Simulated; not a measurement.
# CsSnI3 (model cell, started as cubic perovskite with Sn in the octahedra), mode at q = (-0.5, -0.5, -0.5) of 23.9i cm⁻¹, pattern of space group no. 74: energy from the parent against largest atomic shift, fitted and tested on a withheld row

System: CsSnI3 (model cell, started as cubic perovskite with Sn in the octahedra), mode at q = (-0.5, -0.5, -0.5) of 23.9i cm⁻¹, pattern of space group no. 74, 2 Cs, 2 Sn and 6 I in the cell. Cell as run: a = 8.535, b = 8.535, c = 8.535 Å, angles 90.0, 60.0, 60.0°, 10 atoms. From the study “What CsSnI3 (model cell, started as cubic perovskite with Sn in the octahedra) distorts into”.

Method: DFT LDA, scalar-relativistic, plane waves, PAW; PAW set soft_1. Settings shared by all rows: cutoff 420 eV, 6×6×6 k-mesh. Each path keeps the symmetry of its pattern, so a lower phase may lie along a pattern not tried. Spin-orbit coupling is left out, which can matter for the heavy elements here. The starting cell was built on a prototype and not taken from a measurement, so the phase need not exist.

Results; the value marked ? is withheld:

```csv
largest atomic shift (Å),energy from the parent (meV/atom)
0,0.000
0.04,?
0.08,-0.306
0.14,-0.918
0.22,-2.166
0.32,-4.183
0.45,-6.793
0.6,-7.850
```

What energy from the parent should the row at largest atomic shift = 0.04 Å hold? Fit a suitable law to the other rows.

**Law.** Measured from the parent, where it is zero, the energy is expanded in even powers of the amplitude, as for a mode whose two signs are alike. In symbols, E = c2 u² + c4 u⁴ + c6 u⁶, with energy from the parent in meV/atom.

**Fit.** Least squares on 6 rows gives c2 = -48.2093, c4 = 71.2252 and c6 = 5.88424.

```csv
largest atomic shift (Å),computed,fit,computed − fit
0.08,-0.306,-0.3056,-0.0004
0.14,-0.918,-0.9175,-0.0005
0.22,-2.166,-2.1658,-0.0002
0.32,-4.183,-4.1835,0.0005
0.45,-6.793,-6.7928,-0.0002
0.6,-7.850,-7.8500,0.0000
```

The quadratic term is negative, so the parent is unstable along this mode; the fit's minimum lies at u = 0.57 Å, 7.94 meV/atom down.

**Prediction.** At largest atomic shift = 0.04 Å the law predicts -0.0770 meV/atom. The computed value is -0.077 meV/atom, within one unit of its last digit of the prediction. The row lies between zero, where the law vanishes, and the first fitted row, so this is an interpolation. The miss is of the size of the rounding of the printed values.

Wall times in the study that this comes from, which may hold more runs than are used here (LDA, CsSnI3, cutoff 420 eV), all on 8 threads of Arm Neoverse V1, shared host:

| run | atoms | k-mesh | q-mesh | runs | wall time |
| --- | --- | --- | --- | --- | --- |
| SCF | 5 | 4×4×4 | – | 1 | 1.6 s |
| cell relaxation | 5 | 6×6×6 | – | 3 | 5.1 to 11 s each |
| DFPT phonons | 5 | 6×6×6 | – | 1 | 60 s |
| DFPT phonons | 5 | 6×6×6 | 2×2×2 | 1 | 4.8 min |
| SCF | 10 | 6×4×4 | – | 8 | 8.8 to 10 s each |
| cell relaxation | 10 | 6×4×4 | – | 1 | 75 s |
| cell relaxation | 10 | 4×4×6 | – | 1 | 29 s |
| DFPT phonons | 10 | 4×4×6 | – | 1 | 5.4 min |
| SCF | 10 | 6×6×6 | – | 24 | 5.1 to 20 s each |
| cell relaxation | 10 | 6×6×6 | – | 4 | 29 to 71 s each |
| DFPT phonons | 10 | 6×6×6 | – | 2 | 16 to 31 min each |

[Logs are printed without paths, hosts, clocks, repeated set-up lines and the standing remarks that a program may print on its own settings, such as how far it seeks lower states.]

[Hosts, paths, dates, database ids (printed as entryN), source tags and the programs' standing remarks are cut or masked in the printed files.]
